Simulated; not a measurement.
# Al-Os-Al stack of (100) layers: lattice stability ahead of a resistivity run, part 3 of 3

Question: is the lattice of Al-Os-Al stack of (100) layers stable, and if so, what are its coupling constant and resistivity?

DFT LDA, scalar-relativistic, plane waves, PAW.

So far. Step 5 (Phonons by linear response: q 2×2×1, k 6×6×1): Among the solved wavevectors the lowest mode, translations apart, is -108 cm⁻¹, imaginary.

### 6. Phonons: q 2×2×1, k 8×8×1

An imaginary mode on so few k-points may come from the sampling, so the phonons are repeated with another k mesh.

The input, input.yaml:

```yaml
crystal:
  lattice:
    - [2.9498748629, 0.0, 0.0]
    - [0.0, 2.9498748629, 0.0]
    - [0.0, 0.0, 31.4635181842]
  atoms:
    - { symbol: Al, position: [0.0, 0.0, 0.1909988121] }
    - { symbol: Os, position: [0.5, 0.5, 0.2356977359] }
    - { symbol: Al, position: [0.0, 0.0, 0.2803966597] }
  periodic: [true, true, false]
kpoints:
  mp_grid: { grid: [8, 8, 1] }
hamiltonian:
  xc: lda
scf:
  occupations: { method: methfessel_paxton, width: 0.2 }
output:
  eigenvalues: true
phonons:
  method: dfpt
  qmesh: [2, 2, 1]
  temperatures: { t_max: 1000, t_step: 50 }
  qpath:
    path: [[0.0, 0.0, 0.0], [0.0, 0.5, 0.0], [0.5, 0.5, 0.0], [0.0, 0.0, 0.0]]
    npoints: 10
```

The mesh is denser.

Command:

```console
$ dft run input.yaml --threads 8 --pin off --max-ram 16384MiB --backend cpu --events-out ev --progress --plain --runs-dir out
```

Numbers of over 12 decimals in the logs are rounded to 6 here.

What it wrote:

```text
[...]
Crystal: 3 atoms, lattice volume = 273.788 Å³
Basis set: ecut = 420 eV, 5221 PW (Γ), exchange–correlation on 40×40×432 points (8 copies of the dense FFT grid, shifted against one another)
Bands: 15, of which v1, the nominal top of the filled ones, is band 11 counted from 1 (10 counted from 0)
Symmetry: 16 space group operations
k-points: 15 of 64 (irreducible under 8 space group operations)
[...]
SCF iter   1: F=—  HF=-12143.651135 eV  |F-HF|=—  |Δ(HF+E_count)|=         —  Δρ=6.63e-3  dr2=2.05e-1  ethr=1.77e-3  ⟨swp⟩=11.7  Hψ=2088  notcnv=0
[...]
SCF iter  13: F=-12143.613193 eV  HF=-12143.613193 eV  |F-HF|=4.00e-11  |Δ(HF+E_count)|=  2.78e-10  S|Δr|=    0.00e0  Δρ=3.53e-8  dr2=5.54e-12  ethr=1.00e-12  ⟨swp⟩=14.8  Hψ=1827  notcnv=0
SCF 1 converged in 13 iterations: F = -12143.613193 eV  dr2 = 5.54e-12
[...]
WARN: eigensolver did not converge (k=10): 1 band(s) unlocked after 3 eigensolves, warm-restarted (20 sweeps on the last) at ethr=1.03e-12 eV (storage-precision floor; scheduled 1.00e-12 eV) (lowest unlocked band 14, counted from 0; max residual 1.03e-4 eV among the unlocked bands, 1.03e-4 eV over every band; other slots of this pass that fall short are told together in one closing line; warning suppressed until the next SCF loop or pass starts)
[...]
SCF converged after 13 iterations
[...]
Free energy (F): -12143.613193 eV
[...]
Internal energy: -12143.608316 eV  (E = F + TS)
E sigma→0 (E₀):  -12143.611974 eV
Entropy (-TS):   -0.004877 eV (-1.626 meV/atom)
Fermi energy:    -3.932586 eV
[...]
--- Band table (eV; the first three rows and the last of 15) ---
  k-point 0: bands = [... 7 lower, -8.6015, -5.2373, -5.2373, -4.1691, -3.8294, -3.3080, -0.3880, -0.1484]
  k-point 1: bands = [... 7 lower, -8.4313, -5.7295, -5.1669, -4.3397, -4.0754, -2.8847, -0.1837, 0.1167]
  k-point 2: bands = [... 7 lower, -7.9330, -6.3654, -5.2878, -4.9889, -3.9668, -2.3816, -1.2678, 0.5426]
  k-point 14: bands = [... 7 lower, -5.9577, -5.4296, -5.4296, -2.8605, -1.9851, -1.4564, -0.5481, 0.2884]
[...]
ASR residual: 1.256e-4 → 0.000e0 eV/Å²; symmetrization residual: 8.839e-6 eV/Å²
[...]
ASR residual per site (eV/Å²): 1.22e-5 1.26e-4 1.52e-5
  Γ frequencies (cm⁻¹): 0.00 0.00 0.00 223.79 253.55 253.55 269.11 269.11 342.00
--- Phonons (arbitrary-q DFPT): 3 irreducible q on the 2×2×1 mesh ---
[...]
interpolated dispersion: 31 rows × 9 modes
[...]
```

Elapsed: 25 s, on 8 threads of Arm Neoverse V2, shared host; peak memory 0.9 GiB; 2.9 min of CPU time.

This step gave:

```
highest frequency, solved or plainly interpolated : 363.1 cm⁻¹
```

Solved on the 2×2×1 mesh alone; all other wavevectors are interpolated. Phonon branches along the path, in cm⁻¹:

```tsv
point	branch 1	branch 2	branch 3	branch 4	branch 5	branch 6	branch 7	branch 8	branch 9
Γ	0	0	0	224	254	254	269	269	342
halfway	-48	88	141	218	249	263	288	300	318
X	-62	128	156	218	244	250	254	335	363
halfway	-90	150	158	221	240	267	292	301	338
M	-102	146	146	223	236	236	310	322	322
halfway	-76	117	161	218	266	279	282	289	315
Γ	0	0	0	224	254	254	269	269	342
```

The phonon branches as a text plot (rows in cm⁻¹):

```
    353 |           *************
    334 |****     ** *********   *****                     ******
    315 |    ********         *** *************************
    295 |    *****             ***  ***      ***  *********
    276 |******   **        ***  ***            *****************
    257 |*******************   **   ***      **********  ********
    237 |           ****************************
    218 |********************************************************
    198 |
    179 |
    160 |         ********************       **********
    140 |       **          ******    ************     **
    121 |      *    ********                      *****  **
    102 |    **   **                                   **
     82 |       **                                       *****
     63 |  *****                                           ***
     44 |  **                                                 **
     24 | *                                                   **
      5 |*                                                      *
    -15 | ***                                                 **
    -34 |    ***                                           ***
    -53 |       **********                             ****
    -73 |                 *****                     ***
    -92 |                      *********************
         Γ               X               M                      Γ
```

Lowest modes at the softest wavevector of the mesh. Modes at q = (0.500, 0.500, 0.000), with each element's share of the kinetic energy (negative means imaginary):

```tsv
mode	frequency (cm⁻¹)	Al %	Os %
1	-101.7	0	100
2	146.3	28	72
3	146.3	28	72
4	222.9	100	0
5	236.2	100	0
6	236.2	100	0
```

Displacements in mode 1 (-101.7 cm⁻¹), the largest set to 1, in the home cell:
```
Al1  0.00  0.00  0.00
Os2  0.00  0.00 -1.00
Al3  0.00  0.00  0.00
```

Displacements in mode 6 (236.2 cm⁻¹), the largest set to 1, in the home cell:
```
Al1  1.00 -0.24  0.00
Os2  0.00  0.00  0.00
Al3 -1.00  0.24  0.00
```

The modes has structure finer than the step of the table below, so its rows give means over 10 cm⁻¹, whole bins alone (the curve runs from -112 to 383 cm⁻¹). Peaks (cm⁻¹: height): Al 159.2: 0.0124, 218.4: 0.0973, 246.4: 0.0634; Os -61.9: 0.0184, 159.2: 0.0427, 321.1: 0.00695.

Phonopy on the run's constants, 19x19x1 mesh, Gaussian sigma 3.5 cm⁻¹. Modes against wavenumber; means over each step; values in 1/cm⁻¹/cell:

```tsv
wavenumber (cm⁻¹)	Al	Os
-100	4.7e-4	0.0118
-90	9.2e-4	0.0127
-80	0.00118	0.0122
-70	0.00166	0.0151
-60	0.00206	0.0162
-50	0.00152	0.00890
-40	0.00111	0.00526
-30	7.8e-4	0.00325
-20	4.9e-4	0.00183
-10	2.4e-4	8.8e-4
0	1.5e-4	5.3e-4
10	4.8e-5	1.6e-4
20	2.2e-4	7.8e-4
30	3.5e-4	0.00129
40	5.7e-4	0.00219
50	5.6e-4	0.00219
60	6.9e-4	0.00290
70	9.2e-4	0.00414
80	0.00104	0.00496
90	0.00101	0.00543
100	0.00137	0.00797
110	0.00144	0.00971
120	0.00159	0.0134
130	0.00214	0.0198
140	0.00358	0.0203
150	0.00581	0.0243
160	0.0102	0.0369
170	0.00214	0.00932
180	4.4e-6	3.3e-5
190	0	0
200	2.4e-5	1.1e-6
210	0.0145	5.7e-4
220	0.0733	0.00259
230	0.0113	3.0e-4
240	0.0341	6.1e-4
250	0.0608	0.00233
260	0.0536	0.00353
270	0.0541	0.00616
280	0.0499	0.00480
290	0.0410	0.00409
300	0.0322	0.00364
310	0.0296	0.00440
320	0.0361	0.00621
330	0.0297	0.00368
340	0.0164	0.00102
350	0.0109	3.3e-4
360	0.00712	7.3e-5
370	7.3e-4	1.4e-6
```

No LO-TO term; unit eigenvectors of the mass-weighted matrix. The modes at Γ (shares of kinetic energy by element, %):

```tsv
mode	frequency (cm⁻¹)	symmetry	Al %	Os %
1	0.0	unnamed	22	78
2	0.0	unnamed	22	78
3	0.0	unnamed	22	78
4	223.8	A2u	78	22
5	253.6	Eg	100	0
6	253.6	Eg	100	0
7	269.1	Eu	78	22
8	269.1	Eu	78	22
9	342.0	A1g	100	0
```

Displacements in mode 4 (223.8 cm⁻¹), the largest set to 1:
```
Al1  0.00  0.00  1.00
Os2  0.00  0.00 -0.28
Al3  0.00  0.00  1.00
```

Displacements in mode 5 (253.6 cm⁻¹), the largest set to 1:
```
Al1 -1.00 -0.59  0.00
Os2  0.00  0.00  0.00
Al3  1.00  0.59  0.00
```

Among the solved wavevectors the lowest mode, translations apart, is -102 cm⁻¹, imaginary.

### 7. Coupling and resistivity: q 2×2×1, k 8×8×1, scattering 12×12×1

Phonons, couplings and the Boltzmann equation in one run.

Changes to input.yaml since step 6:

```diff
@@ -25 +25,4 @@
     npoints: 10
+  electrical_resistivity:
+    mesh: [12, 12, 1]
+    temperatures: [20.0, 50.0, 77.0, 100.0, 150.0, 200.0, 300.0, 400.0, 600.0, 800.0]
```

What it wrote:

```text
[the first part of the log is left out]
  E_hartree    = 17594.363680
  E_xc         = -344.717288
  E_vxc        = -343.697465  (∫ρ·V_xc dr)
  E_paw        = -9635.392387  (= ΣΔE_a)
  E_vpaw       = -225.433663  (= ΣTr[D̂ρ^β])
  E_aug_tail   = -0.000085  (compensation charges beyond the density's cutoff)
  E_ewald      = 15442.861607
  E_core_change = 0.474167  (= ΣΔE_core)
  E_smearing   = -0.004877  (= −TS)
  E_closure    = 0.000000  (closes the sum)
  Σ components = -12143.613193   (vs F -12143.613193, Δ=0.00e0)
--- Band table (eV; the first three rows and the last of 15) ---
  k-point 0: bands = ["-89.4019", "-48.8370", "-48.8370", "-48.8037", "-14.6403", "-10.7579", "-9.0417", "-8.6015", "-5.2373", "-5.2373", "-4.1691", "-3.8294", "-3.3080", "-0.3880", "-0.1484"]
  k-point 1: bands = ["-89.4003", "-48.8764", "-48.8337", "-48.7996", "-14.2963", "-10.6399", "-8.8010", "-8.4313", "-5.7295", "-5.1669", "-4.3397", "-4.0754", "-2.8847", "-0.1837", "0.1167"]
  k-point 2: bands = ["-89.3965", "-48.9705", "-48.8256", "-48.7897", "-13.3290", "-10.3758", "-8.3702", "-7.9330", "-6.3654", "-5.2878", "-4.9889", "-3.9668", "-2.3816", "-1.2678", "0.5426"]
  k-point 14: bands = ["-89.3804", "-49.0705", "-49.0705", "-48.7499", "-11.1316", "-8.5663", "-8.5663", "-5.9577", "-5.4296", "-5.4296", "-2.8605", "-1.9851", "-1.4564", "-0.5481", "0.2884"]
--- Phonons (Γ-DFPT): 6 representative perturbations + reference (Σ response iterations 29) ---
  ASR residual: 1.258e-4 → 0.000e0 eV/Å²; symmetrization residual: 3.158e-7 eV/Å²
  The last average, over the group as it would stand without the narrowing to the FFT grids, took up to 8.037e-8 eV/Å² of the zone centre's force constants
  ASR residual per site (eV/Å²): 6.70e-6 1.26e-4 6.74e-6
  Γ frequencies (cm⁻¹): 0.00 0.00 0.00 223.79 253.55 253.55 269.11 269.11 342.00
--- Phonons (arbitrary-q DFPT): 3 irreducible q on the 2×2×1 mesh ---
  q = [0.0000, 0.0000, 0.0000] (star 1, of the zone-centre solve; hermiticity 5.64e-8, symmetrization 2.13e-12, taken by the last average 7.18e-9): -0.00 0.00 0.00 223.79 253.55 253.55 269.11 269.11 342.00
  q = [0.0000, -0.5000, 0.0000] (star 2, 9 solved perturbations on 25 of 64 k-point pairs; hermiticity 2.42e-8, symmetrization 1.06e-9, taken by the last average 4.49e-9): -62.43 128.33 155.96 218.43 244.46 250.48 254.40 335.29 363.15
  q = [-0.5000, -0.5000, 0.0000] (star 1, 6 solved perturbations in 120 linear systems a pass and spin channel, the states on 25 of 64 k-point pairs; hermiticity 6.08e-9, symmetrization 3.98e-10, taken by the last average 1.96e-9): -101.73 146.30 146.30 222.95 236.19 236.19 310.22 321.48 321.48
  sum rule: each row above includes the acoustic sum rule's correction from the zone centre's row sums; it moved no ω² by more than (0.42 cm⁻¹)²
  mesh force constants: q→R imaginary residual 8.78e-18; ASR residual 1.258e-4 → 0.000e0 eV/Å²; symmetrization residual 7.105e-15 eV/Å²
  interpolated dispersion: 31 rows × 9 modes
  density of states and harmonic sums: on the 22×22×1 q-mesh, interpolated from the force constants of a 2×2×1 supercell (no non-analytic term)
  largest difference from the sums on the solved wave vectors: F 8.90e-2 eV, S 1.32e-4 and C_V 4.27e-5 eV/K
  zero-point energy: 0.118351 eV/cell   skipped modes (ω ≤ 0): 80, of them read as no rigid motion or as one in doubt: 77 (9.979e-1 modes/cell left out, lowest -101.73 cm⁻¹)   left out of the sums: 1.12e-1 of the cell's modes: C_V's classical limit lies that fraction below 3 k_B per atom; for a crystal, a wire or a layer, F and S can be off by more, and a phonons.interpolated_qmesh denser along its periods is the remedy for the sampling
Error: electrical resistivity: the mode of lowest frequency at the wavevector [-0.5000, -0.5000, 0.0000] is imaginary, -101.73 cm⁻¹ (written negative): the force constants describe an unstable lattice; relax the structure, enlarge phonons.supercell (under dfpt, kpoints.mp_grid), or, with a block electrical_resistivity or superconductivity, name a file of force constants under which the crystal is stable (phonons.electron_phonon_force_constants)
The harmonic force constants that this run solved are whole in <dir>
```

Wall time 25 s (8 threads); peak memory 0.9 GiB.

The run ended with an error.

The program's message: “electrical resistivity: the mode of lowest frequency at the wavevector [-0.5000, -0.5000, 0.0000] is imaginary, -101.73 cm⁻¹ (written negative): the force constants describe an unstable lattice; relax …”

The run stops because a mode is imaginary on the scattering mesh, where no scattering rate is defined; denser k meshes, other smearings and, between solved wavevectors, finer q meshes show whether the instability is real.

### 8. Results

```
phonon run of the rows without a label of their own : LDA, q 2×2×1, k 8×8×1
softest mode on the q mesh                          : -102 cm⁻¹ at q = (0.5, 0.5, 0)
highest frequency, solved or plainly interpolated   : 363 cm⁻¹
```

What this shows: The lattice is dynamically unstable at this level: a mode at q = (0.5, 0.5, 0) is imaginary, 102i cm⁻¹, so no harmonic coupling constant or resistivity is defined for this structure. These meshes are coarse, and single modes of a metal can move by tens of cm⁻¹ with the k mesh. Spin–orbit coupling, left out here, matters for Os. The structure was built by hand as an ordered model, and its stability against other phases was not tested.

[Logs are printed without paths, hosts, clocks, repeated set-up lines and the standing remarks that a program may print on its own settings, such as how far it seeks lower states.]

[Hosts, paths, dates, database ids (printed as entryN), source tags and the programs' standing remarks are cut or masked in the printed files.]
